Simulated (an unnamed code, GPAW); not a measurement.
# 1T-BiTeBr under honeycomb SbBi, AA': converging a work function

Aim: the settings at which the work function of 1T-BiTeBr under honeycomb SbBi, AA' stops moving.

Method: unnamed-code plane waves; layer without images along its normal, relaxation of atoms and in-plane cell, with D3(BJ) dispersion; PAW set soft_1, in the first sound run; inputs show where later runs differ, in GPAW 26.7.0 and the unnamed code.

**1. Starting point**

The cell holds 5 atoms: 1 Br, 2 Bi, 1 Te and 1 Sb. Its edges and angles: a = 4.268 Å, b = 4.268 Å, c = 23.951 Å, α = 90.0°, β = 90.0°, γ = 120.0°. Regions: layer 1: 1T-BiTeBr, 3 atoms (1 Br, 1 Bi and 1 Te); layer 2: honeycomb SbBi, 2 atoms (1 Bi and 1 Sb). Vacuum lies along c.

**2. Relaxing the atoms**

The atoms are relaxed first, since the surface dipole, and with it the work function, follows the positions of the outer layers.

File input.yaml:

```yaml
crystal:
  lattice:
    - [4.26825, 0.0, 0.0]
    - [-2.134125, 3.6964129297, 0.0]
    - [0.0, 0.0, 23.9508230998]
  atoms:
    - { symbol: Br, position: [0.6666666667, 0.3333333333, 0.3340177482] }
    - { symbol: Bi, position: [0.0, 0.0, 0.3951482462] }
    - { symbol: Te, position: [0.3333333333, 0.6666666667, 0.4639015141] }
    - { symbol: Bi, position: [0.6666666667, 0.3333333333, 0.5954210025] }
    - { symbol: Sb, position: [0.0, 0.0, 0.6659822518] }
  periodic: [true, true, false]
kpoints:
  mp_grid: { grid: [9, 9, 1] }
hamiltonian:
  xc: pbe
  dispersion: d3bj
  pseudopotentials: { kind: paw, paw: { folder: soft_1 } }
scf:
  occupations: { method: fermi_dirac, width: 0.05 }
relax:
  f_tol: 0.01
  max_steps: 90
  cell: {}
```

On the command line:

```
$ dft run input.yaml --threads 4 --pin off --max-ram 8192MiB --backend cpu --events-out ev --progress --plain --runs-dir out
```

Numbers of over 12 decimals in the logs are rounded to 6 here.

The log of the run:

```text
Warning: crystal.periodic: the lattice vector that does not repeat stood 0.000° off the slab's normal, 23.951 Å along it as the deck builds it. The run solves the slab on a vector along the normal, 39.702 Å long, with every atom where it was (on the deck's vector they left 16.00 Å outside them, and the widest stretch free of ions among them is 3.15 Å). A fractional position that the run reports is one of the run's ce [...]
crystal.periodic: the lattice vector that does not repeat stood 0.000° off the slab's normal, 23.951 Å along it as the deck builds it. The run solves the slab on a vector along the normal, 39.702 Å long, with every atom where it was (on the deck's vector they left 16.00 Å outside them, and the widest stretch free of ions among them is 3.15 Å). A fractional position that the run reports is one of the run's cell, which [...]
Engine: dft, x86_64-unknown-linux-gnu
Pseudopotentials: kind: paw
Pseudopotential: Br, paw, valence charge 7, recommended cutoff 420 eV (normal), soft_1/Br.paw
Pseudopotential: Bi, paw, valence charge 15, recommended cutoff 420 eV (normal), soft_1/Bi.paw
Pseudopotential: Te, paw, valence charge 16, recommended cutoff 420 eV (normal), soft_1/Te.paw
Pseudopotential: Sb, paw, valence charge 15, recommended cutoff 420 eV (normal), soft_1/Sb.paw
Functional definition: PBE
  parameter kappa = 0.804
  parameter beta = 0.066725
  exchange = pbe_x(kappa = kappa, mu = beta*pi^2/3)
  correlation = pbe_c(beta = beta)
Crystal: 5 atoms, lattice volume = 626.381 Å³
Basis set: ecut = 420 eV, 12163 PW (Γ), exchange–correlation on 60×60×540 points (8 copies of the dense FFT grid, shifted against one another)
Bands: 41, of which v1, the nominal top of the filled ones, is band 34 counted from 1 (33 counted from 0)
Symmetry: 6 space group operations
Space group: P3m1 (ITA 156), of the structure as read, at distance tolerance 8.6e-5 Å
k-points: 12 of 81 (time reversal used)
Non-local potential: Br, projectors of the file, l = 0: 2, l = 1: 2, l = 2: 2
Non-local potential: Bi, projectors of the file, l = 0: 2, l = 1: 2, l = 2: 2, l = 3: 1
Non-local potential: Te, projectors of the file, l = 0: 2, l = 1: 2, l = 2: 2, l = 3: 1
Non-local potential: Sb, projectors of the file, l = 0: 2, l = 1: 2, l = 2: 2, l = 3: 1
PAW form: soft (Blöchl's): semilocal exchange-correlation on the pseudo side does not see the compensation charge
PAW one-centre angular grid: Br, 110 points (default); XC on 64 Gauss nodes
PAW one-centre angular grid: Bi, 590 points (default); XC on 64 Gauss nodes
PAW one-centre angular grid: Te, 590 points (default); XC on 64 Gauss nodes
PAW one-centre angular grid: Sb, 590 points (default); XC on 64 Gauss nodes
Initial density: superposition of atomic densities (neutral atoms: chi_scale 0, normalization atom)
Initial wavefunctions: pseudopotential atomic-orbital guess
Functional: x = pbe(κ = 0.804, μ = 0.219515), c = pbe(β = 0.066725)
SCF iter   1: F=—  HF=-41049.064612 eV  |F-HF|=—  |Δ(HF+E_count)|=         —  Δρ=1.02e-2  dr2=2.17e0  ethr=3.10e-3  ⟨swp⟩=18.9  Hψ=3384  notcnv=0
preconditioner: auto → Resta (q_TF=auto, 1.884 Å⁻¹)  ε∞=1.9  [insulator: Δε(μ)=0.752 eV  Ē_g=7.987 eV  σ=0.050 eV  W_gap=1.00  n_scr=88 (ndim 8)  ℏωp=7.6 eV  f_vac=0.703  D(μ)=0.00/eV (n_scr^D=0)  ε∞_Penn≈1.9  vacuum switching on, ρ_ref=4.6e-3 e/Å³]
SCF iter   2: F=—  HF=-41049.706825 eV  |F-HF|=—  |Δ(HF+E_count)|=   6.42e-1  Δρ=9.37e-3  dr2=2.96e1  ethr=3.10e-3  ⟨swp⟩=4.1  Hψ=903  notcnv=0  defer=21  recentre
preconditioner: auto → LDOS  [metal: Δε(μ)=0.062 eV  Ē_g=7.748 eV  σ=0.050 eV  W_gap=0.30  n_scr=88 (ndim 8)  ℏωp=7.4 eV  f_vac=0.705  D(μ)=2.00/eV (n_scr^D=8)  β→1.0]
SCF iter   3: F=—  HF=-41048.915916 eV  |F-HF|=—  |Δ(HF+E_count)|=   7.91e-1  Δρ=7.69e-3  dr2=1.24e0  ethr=3.10e-3  ⟨swp⟩=4.0  Hψ=841  notcnv=0  defer=8
SCF iter   4: F=—  HF=-41048.816827 eV  |F-HF|=—  |Δ(HF+E_count)|=   9.91e-2  Δρ=5.05e-3  dr2=3.91e-1  ethr=1.82e-3  ⟨swp⟩=2.4  Hψ=711  notcnv=0  defer=11
SCF iter   5: F=—  HF=-41048.763512 eV  |F-HF|=—  |Δ(HF+E_count)|=   5.33e-2  Δρ=1.46e-3  dr2=7.57e-2  ethr=5.75e-4  ⟨swp⟩=3.7  Hψ=866  notcnv=0  defer=12
SCF iter   6: F=—  HF=-41048.756547 eV  |F-HF|=—  |Δ(HF+E_count)|=   6.97e-3  Δρ=6.92e-4  dr2=2.28e-2  ethr=1.11e-4  ⟨swp⟩=2.8  Hψ=789  notcnv=0  defer=11
SCF iter   7: F=—  HF=-41048.755309 eV  |F-HF|=—  |Δ(HF+E_count)|=   1.24e-3  Δρ=3.06e-4  dr2=2.62e-3  ethr=3.36e-5  ⟨swp⟩=3.1  Hψ=913  notcnv=0  defer=11
SCF iter   8: F=—  HF=-41048.754980 eV  |F-HF|=—  |Δ(HF+E_count)|=   3.30e-4  Δρ=1.41e-4  dr2=4.66e-4  ethr=3.85e-6  ⟨swp⟩=2.7  Hψ=735  notcnv=0  defer=11
SCF iter   9: F=—  HF=-41048.754935 eV  |F-HF|=—  |Δ(HF+E_count)|=   4.41e-5  Δρ=4.68e-5  dr2=9.71e-5  ethr=6.85e-7  ⟨swp⟩=3.2  Hψ=950  notcnv=0  defer=11
SCF iter  10: F=—  HF=-41048.754707 eV  |F-HF|=—  |Δ(HF+E_count)|=   2.29e-4  Δρ=1.90e-5  dr2=2.43e-5  ethr=1.43e-7  ⟨swp⟩=1.9  Hψ=592  notcnv=0  defer=11
SCF iter  11: F=—  HF=-41048.754707 eV  |F-HF|=—  |Δ(HF+E_count)|=   5.48e-8  Δρ=4.99e-6  dr2=7.03e-7  ethr=3.57e-8  ⟨swp⟩=2.0  Hψ=584  notcnv=0  defer=11
SCF iter  12: F=-41048.754707 eV  HF=-41048.754707 eV  |F-HF|=1.16e-9  |Δ(HF+E_count)|=   1.58e-7  Δρ=1.37e-6  dr2=1.70e-8  ethr=1.47e-10  ⟨swp⟩=5.5  Hψ=2676  notcnv=0
SCF 1 converged in 12 iterations: F = -41048.754707 eV  dr2 = 1.70e-8
  greatest PAW one-centre occupation: 0.998 electrons in one spin orbital (limit 2), on the Te atom at site 2 (counted from 0), in its partial waves of l = 2
relax step   1: F+E_penalty+E_count = -41048.75470691 eV  Δ(F+E_penalty+E_count) = +0.000e0 eV  max|allowed force component| = 1.698e0 eV/Å  Δτ_max = 0.0000 Å  P = +3.405 N/m  Ω = 626.381 Å³  fix = [c, alpha, beta]  reactions: c +0.000 N/m  (12 SCF iters, dr2 threshold 1.00e-7 eV, accepted)
Crystal: 5 atoms, lattice volume = 631.757 Å³
Basis set: ecut = 420 eV, 12319 PW (Γ), exchange–correlation on 60×60×540 points (8 copies of the dense FFT grid, shifted against one another)
Initial density: handed on by an earlier stage of this run
Initial wavefunctions: those handed on with the density
iter 1 solved again at ethr=2.70e-4 eV; its pass at ethr=3.10e-3 eV (dr2=1.84e-1 eV) is discarded
SCF iter   1: F=—  HF=-41049.147632 eV  |F-HF|=—  |Δ(HF+E_count)|=         —  Δρ=2.10e-3  dr2=2.03e-1  ethr=2.70e-4  ⟨swp⟩=2.1  Hψ=3424  notcnv=0
preconditioner: auto → Resta (q_TF=auto, 1.882 Å⁻¹)  ε∞=2.0  [insulator: Δε(μ)=0.350 eV  Ē_g=7.709 eV  σ=0.050 eV  W_gap=0.91  n_scr=88 (ndim 8)  ℏωp=7.5 eV  f_vac=0.704  D(μ)=0.08/eV (n_scr^D=0)  ε∞_Penn≈2.0  vacuum switching on, ρ_ref=4.3e-3 e/Å³]
[...]
SCF iter   4: F=—  HF=-41049.166135 eV  |F-HF|=—  |Δ(HF+E_count)|=   1.93e-3  Δρ=9.08e-4  dr2=4.81e-3  ethr=5.59e-5  ⟨swp⟩=1.9  Hψ=571  notcnv=0  defer=10
SCF iter   5: F=—  HF=-41049.166223 eV  |F-HF|=—  |Δ(HF+E_count)|=   8.83e-5  Δρ=3.11e-4  dr2=6.30e-4  ethr=7.07e-6  ⟨swp⟩=2.7  Hψ=706  notcnv=0  defer=10
SCF iter   6: F=—  HF=-41049.166309 eV  |F-HF|=—  |Δ(HF+E_count)|=   8.60e-5  Δρ=6.90e-5  dr2=9.17e-5  ethr=9.27e-7  ⟨swp⟩=3.0  Hψ=799  notcnv=0  defer=10
SCF iter   7: F=—  HF=-41049.166059 eV  |F-HF|=—  |Δ(HF+E_count)|=   2.49e-4  Δρ=3.81e-5  dr2=7.18e-6  ethr=1.35e-7  ⟨swp⟩=2.8  Hψ=827  notcnv=0  defer=10
SCF iter   8: F=—  HF=-41049.166063 eV  |F-HF|=—  |Δ(HF+E_count)|=   3.77e-6  Δρ=1.08e-5  dr2=6.88e-7  ethr=1.06e-8  ⟨swp⟩=3.3  Hψ=1031  notcnv=0  defer=10
SCF iter   9: F=-41049.166064 eV  HF=-41049.166064 eV  |F-HF|=6.49e-8  |Δ(HF+E_count)|=   6.30e-7  Δρ=3.09e-6  dr2=5.38e-8  ethr=7.35e-10  ⟨swp⟩=6.3  Hψ=2000  notcnv=0
SCF 3 converged in 9 iterations: F = -41049.166064 eV  dr2 = 5.38e-8
relax step   3: F+E_penalty+E_count = -41049.16606395 eV  Δ(F+E_penalty+E_count) = -4.280e-2 eV  max|allowed force component| = 4.698e-2 eV/Å  Δτ_max = 0.1087 Å  P = +0.031 N/m  Ω = 628.753 Å³  energy of the carried Pulay correction = -5.813e-5 eV  fix = [c, alpha, beta]  reactions: c +0.000 N/m  (9 SCF iters, dr2 threshold 5.00e-7 eV, accepted)
[...]
relax step   4: F+E_penalty+E_count = -41049.16858455 eV  Δ(F+E_penalty+E_count) = -2.521e-3 eV  max|allowed force component| = 6.380e-2 eV/Å  Δτ_max = 0.0597 Å  P = +0.126 N/m  Ω = 629.992 Å³  energy of the carried Pulay correction = -8.841e-5 eV  fix = [c, alpha, beta]  reactions: c +0.000 N/m  (9 SCF iters, dr2 threshold 1.38e-7 eV, accepted)
[...]
relax step   5: F+E_penalty+E_count = -41049.16913637 eV  Δ(F+E_penalty+E_count) = -5.518e-4 eV  max|allowed force component| = 1.676e-2 eV/Å  Δτ_max = 0.0125 Å  P = +0.063 N/m  Ω = 631.051 Å³  energy of the carried Pulay correction = -1.143e-4 eV  fix = [c, alpha, beta]  reactions: c +0.000 N/m  (7 SCF iters, dr2 threshold 2.54e-7 eV, accepted)
[...]
relax step   6: F+E_penalty+E_count = -41049.16925286 eV  Δ(F+E_penalty+E_count) = -1.165e-4 eV  max|allowed force component| = 2.299e-2 eV/Å  Δτ_max = 0.0145 Å  P = +0.024 N/m  Ω = 632.924 Å³  energy of the carried Pulay correction = -1.598e-4 eV  fix = [c, alpha, beta]  reactions: c +0.000 N/m  (8 SCF iters, dr2 threshold 1.76e-8 eV, accepted)
[...]
relax step   7: F+E_penalty+E_count = -41049.16929155 eV  Δ(F+E_penalty+E_count) = -3.869e-5 eV  max|allowed force component| = 1.804e-3 eV/Å  Δτ_max = 0.0019 Å  P = -0.014 N/m  Ω = 633.246 Å³  energy of the carried Pulay correction = -1.677e-4 eV  fix = [c, alpha, beta]  reactions: c -0.000 N/m  (6 SCF iters, dr2 threshold 3.30e-8 eV, accepted)
Initial wavefunctions: pseudopotential atomic-orbital guess (no wavefunctions were taken with the density)
iter 1 solved again at ethr=2.29e-6 eV; its pass at ethr=3.10e-3 eV (dr2=1.55e-3 eV) is discarded
SCF iter   1: F=—  HF=-41049.168843 eV  |F-HF|=—  |Δ(HF+E_count)|=         —  Δρ=2.83e-5  dr2=2.26e-7  ethr=2.29e-6  ⟨swp⟩=4.9  Hψ=5196  notcnv=0
eigensolver tolerance schedule: the retry pair's looser diagonalisation over-reported the residual by 6871.88 of it (diagonalisation noise at an unbounded share of the residual, at the tolerance the schedule requests for it); recorded, not acted on — ethr = c·dr2/N_el stays at c = 1.0e-1
SCF iter   2: F=—  HF=-41049.169143 eV  |F-HF|=—  |Δ(HF+E_count)|=   3.00e-4  Δρ=1.43e-5  dr2=4.29e-7  ethr=3.33e-10  ⟨swp⟩=5.7  Hψ=1796  notcnv=0
SCF iter   3: F=—  HF=-41049.169284 eV  |F-HF|=—  |Δ(HF+E_count)|=   1.40e-4  Δρ=9.75e-6  dr2=1.99e-6  ethr=3.33e-10  ⟨swp⟩=2.7  Hψ=687  notcnv=0  recentre
SCF iter   4: F=—  HF=-41049.169351 eV  |F-HF|=—  |Δ(HF+E_count)|=   6.72e-5  Δρ=6.56e-6  dr2=7.75e-8  ethr=3.33e-10  ⟨swp⟩=2.1  Hψ=563  notcnv=0
SCF iter   5: F=—  HF=-41049.169449 eV  |F-HF|=—  |Δ(HF+E_count)|=   9.78e-5  Δρ=8.03e-7  dr2=3.95e-9  ethr=1.14e-10  ⟨swp⟩=3.2  Hψ=734  notcnv=0
SCF iter   6: F=—  HF=-41049.169451 eV  |F-HF|=—  |Δ(HF+E_count)|=   1.78e-6  Δρ=5.64e-7  dr2=1.35e-9  ethr=5.81e-12  ⟨swp⟩=3.2  Hψ=900  notcnv=0
SCF iter   7: F=—  HF=-41049.169452 eV  |F-HF|=—  |Δ(HF+E_count)|=   1.51e-6  Δρ=2.94e-7  dr2=2.06e-10  ethr=1.98e-12  ⟨swp⟩=3.3  Hψ=977  notcnv=0
SCF iter   8: F=—  HF=-41049.169453 eV  |F-HF|=—  |Δ(HF+E_count)|=   1.14e-6  Δρ=5.27e-8  dr2=2.53e-11  ethr=1.00e-12  ⟨swp⟩=2.6  Hψ=658  notcnv=0
SCF iter   9: F=-41049.169453 eV  HF=-41049.169453 eV  |F-HF|=1.27e-8  |Δ(HF+E_count)|=   1.67e-8  Δρ=2.41e-8  dr2=5.07e-12  ethr=1.00e-12  ⟨swp⟩=9.6  Hψ=2948  notcnv=0
SCF 8 converged in 9 iterations: F = -41049.169453 eV  dr2 = 5.07e-12
relax step   8: F+E_penalty+E_count = -41049.16945327 eV  Δ(F+E_penalty+E_count) = -1.617e-4 eV  max|allowed force component| = 1.812e-3 eV/Å  Δτ_max = 0.0000 Å  P = -0.014 N/m  Ω = 633.246 Å³  fix = [c, alpha, beta]  reactions: c -0.000 N/m  stress off target by 1.41e-2 N/m on what of the cell is left free  SCF on the basis re-selected at this cell (its energy is not comparable with the rows above)  (9 SCF iters)
basis re-selected at this cell: Δ(F+E_penalty+E_count) = -1.617e-4 eV, ΔP = -0.000 N/m vs the last step (what re-selecting the basis moved, of the pressure what is left beyond the Pulay correction that the steps carried, after the strain that the cell walked since its last selection, with what the two solves' SCF thresholds leave and, on support functions, any second-order correction that the steps lacked; it is no m [...]
SCF converged after 9 iterations
Free energy (F): -41049.169453 eV
Harris-Foulkes:  -41049.169453 eV  (|F-HF|=1.27e-8)
Internal energy: -41049.168711 eV  (E = F + TS)
E sigma→0 (E₀):  -41049.169082 eV
Entropy (-TS):   -0.000742 eV (-0.148 meV/atom)
Fermi energy:    -4.787610 eV
--- Per-component energies (eV) ---
  E_band       = -1614.919867
  E_kinetic    = 970.946472
  E_local      = -184693.950385  (includes V_loc(G=0)·N_el)
  E_nonlocal   = 1323.541515
  E_hartree    = 91345.217722
  E_xc         = -720.750929
  E_vxc        = -562.402845  (∫ρ·V_xc dr)
  E_paw        = -32852.586970  (= ΣΔE_a)
  E_vpaw       = -1343.491115  (= ΣTr[D̂ρ^β])
  E_aug_tail   = 0.000641  (compensation charges beyond the density's cutoff)
  E_ewald      = 83580.002505
  E_disp       = -1.589282  (pairwise vdW)
  E_smearing   = -0.000742  (= −TS)
  E_closure    = 0.000000  (closes the sum)
  Σ components = -41049.169453   (vs F -41049.169453, Δ=0.00e0)
--- Forces (eV/Å), atoms counted from 1 ---
  atom   1  Br     0.00000000     0.00000000     0.00181176
  atom   2  Bi    -0.00000000    -0.00000000     0.00049931
  atom   3  Te    -0.00000000    -0.00000000    -0.00136045
  atom   4  Bi    -0.00000000    -0.00000000    -0.00080218
  atom   5  Sb     0.00000000     0.00000000    -0.00014838
  max |Σ_I F_I| component: 7.74e-8 eV/Å
--- 2D stress c σ (N/m, compression-positive) ---
       -0.014074      -0.000000      -0.000000
       -0.000000      -0.014074      -0.000000
       -0.000000      -0.000000      -0.000000
  P = ½ c Tr σ = -0.0141 N/m
--- Relaxed structure (7 steps of the walk, 7 accepted, 1 SCFs on fresh bases) ---
  F+E_penalty+E_count = -41049.16945327 eV   max|allowed force component| = 1.812e-3 eV/Å   (the final SCF, on the basis selected at the relaxed cell)
  cell:  # Å, volume = 633.2459 Å³
    - [4.291574, 1.7263379138140412e-18, 0]
    - [-2.145787, 3.716612, 0]
    - [0, 0, 39.701646]
  atoms:
    - { symbol: Br, position: [0.666667, 0.333333, 0.197348] }
    - { symbol: Bi, position: [-4.8109664399723375e-17, 4.4408920985975614e-17, 0.243219] }
    - { symbol: Te, position: [0.333333, 0.666667, 0.287831] }
    - { symbol: Bi, position: [0.666667, 0.333333, 0.355441] }
    - { symbol: Sb, position: [-4.8109664399723375e-17, 4.4408920985975614e-17, 0.396870] }
```

Elapsed: 31 s, on 4 threads of Intel Xeon 6975P-C (Granite Rapids), shared host; peak memory 1.2 GiB.

Step by step:

```csv
step,energy less that of the first step (eV),largest force component (eV/Å),volume (Å³)
1,0.0000,1.6978,626.38
2,-0.3686,0.4335,631.76
3,-0.4114,0.0470,628.75
4,-0.4139,0.0638,629.99
5,-0.4144,0.0168,631.05
6,-0.4145,0.0230,632.92
7,-0.4146,0.0018,633.25
8*,-0.4147,0.0018,633.25
```

Relaxation steps marked * repeat the geometry before them on a plane-wave basis chosen anew for their cell, so energy and pressure can jump there.

Forces are held to the 6 operations that the run works with; a distortion that breaks them can't arise in this run.

```csv
cell as run,before,after,change
a (Å),4.268,4.292,+0.5 %
b (Å),4.268,4.292,+0.5 %
```

The atoms that moved most (Å, along periodic axes as changes of fractional coordinates times the final cell, across vacuum about the mean position):

```csv
atom,dx,dy,dz,length
Te3,0.000,0.000,0.317,0.317
Sb5,0.000,0.000,-0.194,0.194
Bi2,0.000,0.000,0.192,0.192
Br1,0.000,0.000,-0.165,0.165
Bi4,0.000,0.000,-0.149,0.149
```

Final coordinates:

```xyz
5
Lattice="4.2916 0.0000 0.0000 -2.1458 3.7166 0.0000 0.0000 0.0000 39.7016" Properties=species:S:1:pos:R:3
Br    2.1458    1.2389    7.8350
Bi    0.0000    0.0000    9.6562
Te    0.0000    2.4777   11.4274
Bi    2.1458    1.2389   14.1116
Sb    0.0000    0.0000   15.7564
```

This step gave:

| Item | Value |
| --- | --- |
| free energy | -41049.1695 eV |
| smearing term TS | 7.42e-4 eV |
| gap by band count | 0.3683 eV |
| symmetry operations | 6 |

The relaxation lowered the energy of the cell by 0.415 eV.

[end of part 1 of 3]

[Logs are printed without paths, hosts, clocks, repeated set-up lines and the standing remarks that a program may print on its own settings, such as how far it seeks lower states.]

[Hosts, paths, dates, database ids (printed as entryN), source tags and the programs' standing remarks are cut or masked in the printed files.]
